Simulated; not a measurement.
System: W wire of staggered 6-rings about a central row.

The cell holds 14 atoms: 14 W. Its edges and angles: a = 12.291 Å, b = 12.291 Å, c = 4.971 Å, α = 90.0°, β = 90.0°, γ = 90.0°. Vacuum lies along a and b. The structure's axis is c.

```xyz
14
Lattice="12.2910 0.0000 0.0000 0.0000 12.2910 0.0000 0.0000 0.0000 4.9710" Properties=species:S:1:pos:R:3
W     3.4918    6.1453    0.0000
W     4.8630    8.3305    0.0000
W     4.8630    3.9601    0.0000
W     7.4276    8.3305    0.0000
W     7.4276    3.9601    0.0000
W     8.7988    6.1453    0.0000
W     6.1453    6.1453    1.2427
W     3.9601    7.4276    2.4855
W     3.9601    4.8630    2.4855
W     6.1453    8.7988    2.4855
W     6.1453    3.4918    2.4855
W     8.3305    7.4276    2.4855
W     8.3305    4.8630    2.4855
W     6.1453    6.1453    3.7282
```

Level of theory: DFT LDA, plane waves, PAW; bands of a perfect wire at the PBE geometry. Settings: cutoff 420 eV, 1×1×13 k-mesh, Fermi-Dirac occupations, smearing width 0.05 eV, PAW set soft 2. Spin-orbit coupling is left out.

Q: What does the calculation give for the electronic bands?

An even count of 196 valence electrons could fill 98 bands, but bands overlap in energy here, so the system is a metal. Of the bands kept, 3 cross the Fermi level on this path.

Electronic bands along the path, in eV, zero at the Fermi level; # counts the bands kept:

```
  point    #39    #40    #41    #42    #43   #44   #45   #46
      Γ  -0.66  -0.58  -0.58  -0.43  -0.40  0.27  0.27  0.28
halfway  -0.04   0.00   0.00   0.01   0.16  0.19  0.19  0.28
      Z  -0.50  -0.50  -0.33  -0.33   0.09  0.09  0.42  0.42
```

Measured cost: 51 s on 4 threads of Intel Xeon Platinum 8375C at 2.90GHz (Ice Lake), shared host (SCF and bands, LDA, W, 14 atoms, k-mesh 1×1×13, cutoff 420 eV).

[Logs are printed without paths, hosts, clocks, repeated set-up lines and the standing remarks that a program may print on its own settings, such as how far it seeks lower states.]

[Hosts, paths, dates, database ids (printed as entryN), source tags and the programs' standing remarks are cut or masked in the printed files.]
